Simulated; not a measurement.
Computed results, one entry a study.

### BiP (model cell, started as zinc blende): phonons and vibrational spectra

The structure is cubic, space group F-43m (No. 216). Conventional cell: a = 6.465 Å, b = 6.465 Å, c = 6.465 Å, α = 90.00°, β = 90.00°, γ = 90.00°. Nearest to Bi lie 4 P at 2.80 Å. P has 4 Bi at 2.80 Å nearest. Farther neighbours are not listed.

```xyz
2
Lattice="0.0000 3.2326 3.2326 3.2326 0.0000 3.2326 3.2326 3.2326 0.0000" Properties=species:S:1:pos:R:3 pbc="T T T"
Bi    0.0000    0.0000    0.0000
P     1.6163    1.6163    1.6163
```

* method: DFT r2SCAN, scalar-relativistic, plane waves, PAW
* program: unnamed code
* settings of one run: cutoff 500 eV, 12×12×12 k-mesh, 2×2×2 q-mesh, Methfessel-Paxton occupations, smearing width 0.2 eV
* cost: 4 runs, 7.1 min in all on 4 threads of Arm Neoverse V2, shared host (the runs of this entry)
* notes: The structure was built from a prototype and need not be the compound’s stable phase. The program’s warnings: eigensolver not converged, phonon interpolation lacks quadrupole term and vibrations at or below zero. With no gap, or one that is small against the smearing, the frequencies hang on the k mesh and the smearing, most of all near Kohn anomalies. Spin-orbit coupling is left out, which can matter for the heavy elements here. A phonon run warned that its eigensolver left some bands unconverged in a pass. The starting cell was built on a prototype and not taken from a measurement, so the phase need not exist. These are harmonic frequencies at zero temperature: anharmonic shifts, linewidths and thermal expansion are left out.
* space group after relaxation (within 0.01 Å): F-43m
* volume per atom: 33.8 Å³
* electronic character: no gap on this mesh
* highest optical mode at the zone centre (no LO-TO term): 218 cm⁻¹
* lowest optical zone-centre mode: 218 cm⁻¹
* lowest mode on the q mesh (acoustic modes at Γ apart): -56.7 cm⁻¹
* highest frequency on the path or at a solved wavevector: 226 cm⁻¹
* imaginary modes on the 2×2×2 q mesh: yes

Modes are clearly imaginary (beyond 10i cm⁻¹) at 1 of the 3 irreducible wavevectors, most at q = (0, -0.5, -0.5) (56.7i cm⁻¹), so this structure is not a minimum of the energy. The optical modes at Γ form one degenerate level at 218 cm⁻¹.

[Logs are printed without paths, hosts, clocks, repeated set-up lines and the standing remarks that a program may print on its own settings, such as how far it seeks lower states.]

[Hosts, paths, dates, database ids (printed as entryN), source tags and the programs' standing remarks are cut or masked in the printed files.]
